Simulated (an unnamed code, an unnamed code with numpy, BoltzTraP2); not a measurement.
## Ba2SO (invented, alpha-NaFeO2 type): polar coupling, polarons and model mobilities

Estimate the carrier mobilities of Ba2SO (invented, alpha-NaFeO2 type) from masses, dielectric constants, phonons and deformation potentials. The cell was relaxed beforehand at this level; its volume lies 2.7 % over that of the starting entry.

Calculated with the unnamed code; DFT PBE, scalar-relativistic, plane waves, PAW.

### Step 1. The starting structure

The structure is trigonal, space group R-3m (No. 166). Conventional cell: a = 4.216 Å, b = 4.216 Å, c = 20.967 Å, α = 90.00°, β = 90.00°, γ = 120.00°. O has 6 Ba at 2.87 Å nearest. Nearest to S lie 6 Ba at 3.13 Å. Nearest to Ba lie 3 O at 2.87 Å and 3 S at 3.13 Å. Farther neighbours and most contacts between anions are not listed.

### Step 2. Tight relaxation

The runs that follow take small differences, which need a base closer to rest than an ordinary relaxation gives.

input.yaml reads:

```yaml
crystal:
  lattice:
    - [2.1080402777, 1.217077452, 6.9890499557]
    - [-2.1080402777, 1.217077452, 6.9890499557]
    - [0.0, -2.4341554134, 6.989049867]
  atoms:
    - { symbol: O, position: [1.0, 0.0, 0.0] }
    - { symbol: S, position: [0.5, 0.5, 0.5] }
    - { symbol: Ba, position: [0.260489824, 0.260489824, 0.260489824] }
    - { symbol: Ba, position: [0.739510176, 0.739510176, 0.739510176] }
kpoints:
  mp_grid: { grid: [9, 9, 9] }
hamiltonian:
  xc: pbe
scf:
  occupations: { method: fixed }
output:
  forces: true
  stress: true
  eigenvalues: true
relax:
  adjacent_minimum: "off"
  f_tol: 0.001
  max_steps: 60
  cell: { stress_tol: 0.01 }
```

Started as:

```bash
dft run input.yaml --threads 2 --pin off --max-ram 5120MiB --backend cpu --events-out ev --progress --plain --runs-dir out
```

Numbers of over 12 decimals in the logs are rounded to 6 here.

The log of the run:

```text
[...]
cell:  # Å, volume = 107.6015 Å³
    - [2.108325, 1.217242, 6.987999]
    - [-2.108325, 1.217242, 6.987999]
    - [0, -2.434484, 6.987999]
  atoms:
    - { symbol: O, position: [1.0, 0.0, 0.0] }
    - { symbol: S, position: [0.5, 0.5, 0.500000] }
    - { symbol: Ba, position: [0.260484, 0.260484, 0.260484] }
    - { symbol: Ba, position: [0.739516, 0.739516, 0.739516] }
[key lines of the parts left out:]
SCF converged after 6 iterations
Free energy (F): -13375.092668 eV
Fermi energy:    6.944623 eV
P = ⅓ Tr σ = 0.0013 GPa (0.013 kbar)
```

Run time: 7.2 s. Hardware: 2 threads of AMD EPYC 9R45, shared host; peak memory 0.56 GiB.

Little changed from the start: no atom moved by 0.005 Å and no cell edge by 0.1 %.

Numbers from this step:

- free energy: -13375.0927 eV
- pressure: 0.001301 GPa
- energy per atom: -3343.7732 eV
- volume per atom: 26.90 Å³
- VBM k: 0, 0, 0
- CBM k: 0.1111, -0.4444, -0.4444
- gap on the ground-state mesh: 2.156 eV
- direct gap on the ground-state mesh: 2.238 eV

### Step 3. Curvature at the band edges

The curvature is taken from levels at small steps around each extremum, in 13 directions and at two step lengths.

input.yaml reads:

```yaml
crystal:
  lattice:
    - [2.1083248227, 1.2172417341, 6.9879988833]
    - [-2.1083248227, 1.2172417341, 6.9879988833]
    - [0.0, -2.4344839776, 6.9879987946]
  atoms:
    - { symbol: O, position: [1.0, 0.0, 0.0] }
    - { symbol: S, position: [0.5, 0.5, 0.5] }
    - { symbol: Ba, position: [0.2604839809, 0.2604839809, 0.2604839809] }
    - { symbol: Ba, position: [0.7395160191, 0.7395160191, 0.7395160191] }
kpoints:
  mp_grid: { grid: [9, 9, 9] }
hamiltonian:
  xc: pbe
scf:
  occupations: { method: gaussian, width: 0.01 }
  n_extra_bands: 10
output:
  eigenvalues: true
  eigenstates:
    kpoints:
      - [0.0, -0.5, -0.5]
      - [0.002684403, -0.502684403, -0.5]
      - [0.00154984, -0.49845016, -0.503099681]
      - [0.008897397, -0.491102603, -0.491102604]
      - [0.002994062, -0.500802257, -0.502191806]
      - [0.000802257, -0.502994062, -0.497808194]
      - [0.008189569, -0.49560675, -0.493708591]
      - [-0.00439325, -0.508189569, -0.506291409]
      [... 151 more points cut here ...]
checkpoint:
  read: start.run
  write: ck
  compress: false
  write_wavefunctions: false
  write_every: 100000
```

The log of the run:

```text
Warning: checkpoint.read: basis.xc_grid differs: saved 2, current 1 (points along each axis for each point of the dense box; where the key is left out runs that use forces, runs that use the stress, dielectric runs by a finite field, finite-displacement phonons, runs of phonons.displacement_patterns under a GGA or a meta-GGA, phonons by method: dfpt, dielectric runs by the response, runs on support functions, runs on [...]
[...]
--- Band table (eV; the first three rows and the last of 85) ---
  k-point 0: bands = [... 12 lower, 5.7768, 6.7281, 6.9446, 6.9446, 10.3635, 11.1722, 11.1757, 11.1757, ... 6 higher]
  k-point 1: bands = [... 12 lower, 5.9108, 6.5052, 6.7102, 6.8801, 10.6621, 10.9284, 11.4383, 11.4790, ... 6 higher]
  k-point 2: bands = [... 12 lower, 5.9534, 6.3283, 6.5033, 6.7356, 10.4602, 11.2295, 11.6722, 12.1043, ... 6 higher]
  k-point 84: bands = [... 12 lower, 5.9551, 6.2521, 6.6224, 6.6806, 10.2382, 11.3371, 11.8656, 11.8742, ... 6 higher]
[key lines of the parts left out:]
SCF converged after 7 iterations
Free energy (F): -13375.092734 eV
Fermi energy:    8.022505 eV
```

Elapsed: 4.3 s, on 2 threads; peak memory 0.53 GiB; 8.4 s of CPU time.

This step gave:

| Item | Value |
| --- | --- |
| gap | 2.118 eV |
| least direct gap at the extrema | 2.194 eV |

Principal masses from central differences at 0.008 and 0.03 1/Å; none where several bands meet, where no mass tensor could be fitted or where the gap at the point is too small for a parabola. Band extrema:

```tsv
band	point	k1	k2	k3	valleys in the zone	degeneracy	E - E_VBM (eV)	direct gap there (eV)	m1 (m_e)	m2 (m_e)	m3 (m_e)	DOS mass of one valley (m_e)	conductivity mass (m_e)	non-parabolicity (1/eV)
conduction	F	0	-0.5	-0.5	3	1	2.118	2.194	0.345	0.39	1.36	0.568	0.484	-
valence	Γ	0	0	0	1	2	0	3.419	-	-	-	-	-	-
valence	F	0	-0.5	-0.5	3	1	-0.0763	2.194	0.432	0.917	7.87	1.46	0.849	-
```

The refined gap is 2.118 eV, 38 meV under the value on the ground-state mesh, which misses an extremum. Spin–orbit coupling is left out, and with these heavy atoms it can move the edges and change the masses.

### Step 4. Deformation potentials

Levels of different cells share no zero. Differences between bands need none; single edges are taken against a deep semicore band.

This step: DFT PBE, scalar-relativistic, plane waves, PAW (unnamed code with numpy post-processing).

Numbers from this step:

```
modulus for uniform scaling (Voigt)     : 51.1 GPa
conduction volume potential             : 4.214 eV, from the deepest semicore band
valence volume potential                : 2.821 eV, from the deepest semicore band
longitudinal constants                  : 75.2, 75.2, 87.8 GPa, along x, y and z of the run's Cartesian frame, ions relaxed
effective acoustic potentials           : 4.27, 3.78 eV, electrons and holes, as the scattering model takes them: the volume part, with a shear part where a uniaxial potential or b and d were obtained; below cubic symmetry the r.m.s. over the strain directions that were run, each counted once
bulk modulus                            : 51.1 GPa
volume deformation potential of the gap : 1.393 eV, dE_gap/dlnV
pressure coefficient of the gap         : -28 meV/GPa
```

Central differences at +-0.005; hydro per unit volume strain; mean over a degenerate set; potential at the nuclei: smooth potential under a Gaussian of 0.2 Å, mean over atoms; neither reference gives absolute potentials. Deformation, by row:

```tsv
strain	band	point	kx (Å⁻¹)	ky (Å⁻¹)	kz (Å⁻¹)	dE/d(strain), from the electrostatic potential at the nuclei (eV)	the same from the deepest semicore band (eV)	lowest branch less the mean (eV)	highest branch less the mean (eV)
hydro	conduction	F	0.745	0.43	-0.3	-	4.214	-	-
hydro	valence	Γ	0	0	0	-	2.821	0	0
xx	conduction	F	0.745	0.43	-0.3	-	5.068	-	-
xx	conduction	F	0	-0.86	-0.3	-	2.698	-	-
xx	valence	Γ	0	0	0	-	1.936	-1.803	1.803
zz	conduction	F	0.745	0.43	-0.3	-	4.109	-	-
zz	valence	Γ	0	0	0	-	4.645	0	0
```

One per cent more volume, by uniform scaling, moves the gap of 2.12 eV by +14 meV.

### Step 5. Linear response at Γ

The response to fields and displacements at Γ gives ε∞, the Born charges and the optical modes.

This step: DFT PBE, scalar-relativistic, plane waves, PAW (unnamed code).

input.yaml, the sections that differ from step 3:

```yaml
scf:
  occupations: { method: fixed }
output:
  eigenvalues: true
phonons:
  method: dfpt
  dielectric: true
  rigid_motions: translations
# crystal, kpoints, hamiltonian: as in step 3
# checkpoint: removed
```

The log of the run:

```text
[...]
Crystal: 4 atoms, lattice volume = 107.602 Å³
Basis set: ecut = 420 eV, 2111 PW (Γ), exchange–correlation on 100×100×100 points (8 copies of the dense FFT grid, shifted against one another)
Bands: 20, of which v1, the nominal top of the filled ones, is band 16 counted from 1 (15 counted from 0)
Symmetry: 12 space group operations
k-points: 205 of 729 (irreducible under 2 space group operations, time reversal used)
[...]
optical modes at Γ + LO–TO along q̂ = [1.0000, 0.0000, 0.0000]:
      ω (cm⁻¹)  modes    IR ((D/Å)²/amu)
[...]
optical modes at Γ + LO–TO along q̂ = [0.0000, 1.0000, 0.0000]:
      ω (cm⁻¹)  modes    IR ((D/Å)²/amu)
[...]
optical modes at Γ + LO–TO along q̂ = [0.0000, 0.0000, 1.0000]:
      ω (cm⁻¹)  modes    IR ((D/Å)²/amu)
[...]
142.23      1             0.0000
        170.26      2             1.1439
        268.81      1             3.0343
        326.01      1            16.0876
[key lines of the parts left out:]
SCF converged after 10 iterations
Free energy (F): -13375.092668 eV
Fermi energy:    6.944623 eV
```

Run time: 2.2 min. Hardware: 2 threads; peak memory 2.4 GiB.

This step gave:

```
point group : -3m
```

ε∞:

```
4.67 0.00 0.00
0.00 4.67 0.00
0.00 0.00 4.72
```

ε₀ (ions relaxed, fixed cell):

```
60.88  0.00  0.00
 0.00 60.88  0.00
 0.00  0.00 25.04
```

Born charge (rows field, columns displacement) (e), principal values of the symmetric part by kind of site:

```tsv
atom	atoms with these values	low	middle	high	mean
O1	1	-2.86	-2.83	-2.83	-2.84
S2	1	-2.60	-2.50	-2.50	-2.53
Ba3	2	2.67	2.67	2.73	2.69
```

In full for Ba3:

```
2.67 0.00 0.00
0.00 2.67 0.00
0.00 0.00 2.73
```

Transverse modes. Lines of the infrared spectrum (strongest = 100):

```tsv
position (cm⁻¹)	label	IR intensity ((D/A)^2/amu), degenerate modes summed, relative
61	Eg	0.0
80	Eu	100
134	A2u	51
142	A1g	0.0
170	Eu	3.2
283	A2u	2.2
```

No LO-TO term; unit eigenvectors of the mass-weighted matrix. The modes at Γ (shares of kinetic energy by element, %):

```tsv
mode	frequency (cm⁻¹)	symmetry	O %	S %	Ba %
1	0.0	-	5	10	85
2	0.0	-	5	10	85
3	0.0	-	5	10	85
4	60.8	Eg	0	0	100
5	60.8	Eg	0	0	100
6	79.7	Eu	77	12	11
7	79.7	Eu	77	12	11
8	134.3	A2u	42	43	15
9	142.2	A1g	0	0	100
10	170.3	Eu	18	78	4
11	170.3	Eu	18	78	4
12	283.3	A2u	53	47	0
```

Displacements in mode 5 (60.8 cm⁻¹), the largest set to 1:
```
O1   0.00  0.00  0.00
S2   0.00  0.00  0.00
Ba3  0.64  1.00  0.00
Ba4 -0.64 -1.00  0.00
```

Displacements in mode 12 (283.3 cm⁻¹), the largest set to 1:
```
O1   0.00  0.00  1.00
S2   0.00  0.00 -0.67
Ba3  0.00  0.00  0.02
Ba4  0.00  0.00  0.02
```

The ions raise the dielectric constant from 4.69 to 48.9, as means over the axes. At Γ itself the modes leave out the LO-TO term; with it the longitudinal polar modes lie above their transverse partners.

### Step 6. Polaron and mobility models

The masses and dielectric data now enter closed formulas: Feynman's polaron for polar coupling, and, with the potentials and the stiffness, relaxation times for acoustic, polar and impurity scattering.

This step: DFT PBE, scalar-relativistic, plane waves, PAW (unnamed code with numpy post-processing).

Numbers from this step:

| Item | Value |
| --- | --- |
| electron hydrogenic level | 2.75 meV, effective-mass donor or acceptor, conductivity mass and static constant |
| electron bohr radius | 53.5 Å |
| hole hydrogenic level | 6.45 meV, effective-mass donor or acceptor, conductivity mass and static constant |
| hole bohr radius | 22.8 Å |
| Wannier exciton binding | 210, 1.93 meV, with eps_inf and with eps_static |

Parabolic valleys; elastic rates added, polar scattering with in-scattering (Rode's ladder). Electrons at 300 K, model:

```tsv
n = N_ionised (cm^-3)	mobility (cm²/Vs)	|S| (uV/K)	conductivity (S/cm)	power factor (uW/cm K²)
1.00e15	34.2	1072	0.00548	0.00631
1.00e16	34.2	874	0.0548	0.0419
1.00e17	34.1	676	0.547	0.25
1.00e18	33.7	479	5.39	1.24
1.00e19	31.5	288	50.5	4.18
1.00e20	29.3	131	469	8.09
```

Isotropic Froehlich model, one effective LO mode; binding, v, w, mass and radius near 0 K, while the mobility takes v and w at 300 K. Polarons, by row:

```tsv
carrier	Froehlich alpha	alpha hw (meV)	Feynman binding energy (meV)	v	w	model mass v²/w² (band masses)	radius (Å)	Hellwarth mobility at 300 K (cm²/Vs)
electron	2.78	103	108	3.34	2.54	1.73	19.7	15.2
hole	4.66	173	188	3.88	2.16	3.22	8.51	2.3
```

300 K, model. The mobility, electron, mobility by carriers:

```tsv
carriers (cm^-3)	mobility, electron, mobility (cm²/Vs)
1.0e15	34.2
1.0e16	34.2
1.0e17	34.1
1.0e18	33.7
1.0e19	31.5
1.0e20	29.3
```

Models at n = N_ionised = 1e16 cm^-3; no intervalley or optical deformation scattering. The electron mobility by temperature; values in cm²/Vs:

```tsv
temperature (K)	Hellwarth polaron	acoustic	polar optical	impurity	total
100	133	6670	962	1.7e5	810
150	42.8	3630	197	2.8e5	185
200	25.1	2360	84.2	4.0e5	80.8
300	15.2	1280	35.2	6.7e5	34.2
400	12	834	23.3	9.7e5	22.6
500	10.4	597	18.4	1.3e6	17.8
700	8.74	360	14.2	2.0e6	13.5
```

Models at n = N_ionised = 1e16 cm^-3; no intervalley or optical deformation scattering. The hole mobility, Hellwarth polaron by temperature:

```tsv
temperature (K)	hole mobility, Hellwarth polaron (cm²/Vs)
100	20.1
150	6.3
200	3.67
300	2.3
400	1.91
500	1.73
700	1.56
```

Formulas: α = (e²/4πε₀ħ)(1/ε∞ − 1/ε₀)√(m/2ħω) with the density-of-states mass of one valley; Feynman's variational v and w at temperature (Ōsaka), with Hellwarth's mobility on the conductivity mass; acoustic rate ∝ D² kT g(E)/C; Brooks–Herring impurities; elastic rates added at each energy, and the polar term solved with its in-scattering on Rode's ladder of energies E ± ħω; hydrogenic level 13.6 eV · m/ε₀² on the conductivity mass. The relaxation-time rows were computed again from the same inputs, since a first pass had left out the in-scattering and read low.

The models took:

| Item | Value |
| --- | --- |
| masses from | DFT PBE, scalar-relativistic, plane waves, PAW  |
| coupling from | DFT PBE, scalar-relativistic, plane waves, PAW  |
| ε∞ | 4.689  |
| ε static | 48.93  |
| LO energy | 37.06 meV, effective (Hellwarth-Biaggio B) |
| longitudinal modulus | 79.4 GPa |
| potential reference | deepest semicore band  |
| electron DOS mass | 0.568 m_e, one valley and band |
| electron conductivity mass | 0.484 m_e |
| electron valleys or bands | 3  |
| electron deformation potential | 4.27 eV (0.5 at least) |
| hole DOS mass | 1.59 m_e, one valley and band |
| hole conductivity mass | 1.14 m_e |
| hole valleys or bands | 2  |

### Step 7. Summary of results

```
electron polaron                           : α = 2.78, binding 108 meV, Hellwarth mobility (polar modes) 15.2 cm²/Vs at 300 K
hole polaron                               : α = 4.66, binding 188 meV, Hellwarth mobility (polar modes) 2.3 cm²/Vs at 300 K
electron mobility, model, 300 K, 1e17 cm⁻³ : 34.1 cm²/Vs
electron hydrogenic level                  : 2.75 meV, effective-mass donor or acceptor, conductivity mass and static constant
electron bohr radius                       : 53.5 Å
hole hydrogenic level                      : 6.45 meV, effective-mass donor or acceptor, conductivity mass and static constant
hole bohr radius                           : 22.8 Å
Wannier exciton binding                    : 210, 1.93 meV, with eps_inf and with eps_static
```

**Reading.** The relaxation-time mobilities include in-scattering, computed again from the inputs after a first pass without it. Both carriers couple with intermediate strength, and form large polarons of raised mass. No relaxation-time mobility is given for the hole: its polar coupling is too strong for a scattering picture. The continuum model cannot tell whether a carrier traps itself on a few atoms, as holes do in many halides and oxides. Two models stand side by side: the polaron model dresses the carrier and counts polar modes alone, while the relaxation-time model keeps the bare mass and adds acoustic and impurity scattering, so their mobilities need not agree. Hellwarth's formula also reads low where kT is well under the phonon energy, by about 3kT/2ħω. For electrons at 300 K and 1e16 cm⁻³ the polar optical scattering limits the model's mobility. The masses differ strongly by direction, which one averaged mobility hides. These are closed-form models on parabolic, isotropic bands, good for trends. They leave out intervalley, optical deformation and piezoelectric scattering, so where polar coupling is weak the mobilities can be several times too high, for holes up to ten times. Semilocal functionals usually give gaps that are too small, and light masses that are too light along with them. Spin–orbit coupling is left out, which can shift and split bands of the heavier elements. The structure was built on a prototype and is not known to exist; its stability against other structures was not tested. Heavy hole masses rest on level differences of a few meV, which the changing plane-wave count disturbs at this cutoff; they can be off by a quarter.

[Launcher and loader lines and one remark on files are left out of these logs.]

[Logs are printed without paths, hosts, clocks, repeated set-up lines and the standing remarks that a program may print on its own settings, such as how far it seeks lower states.]

[Hosts, paths, dates, database ids (printed as entryN), source tags and the programs' standing remarks are cut or masked in the printed files.]
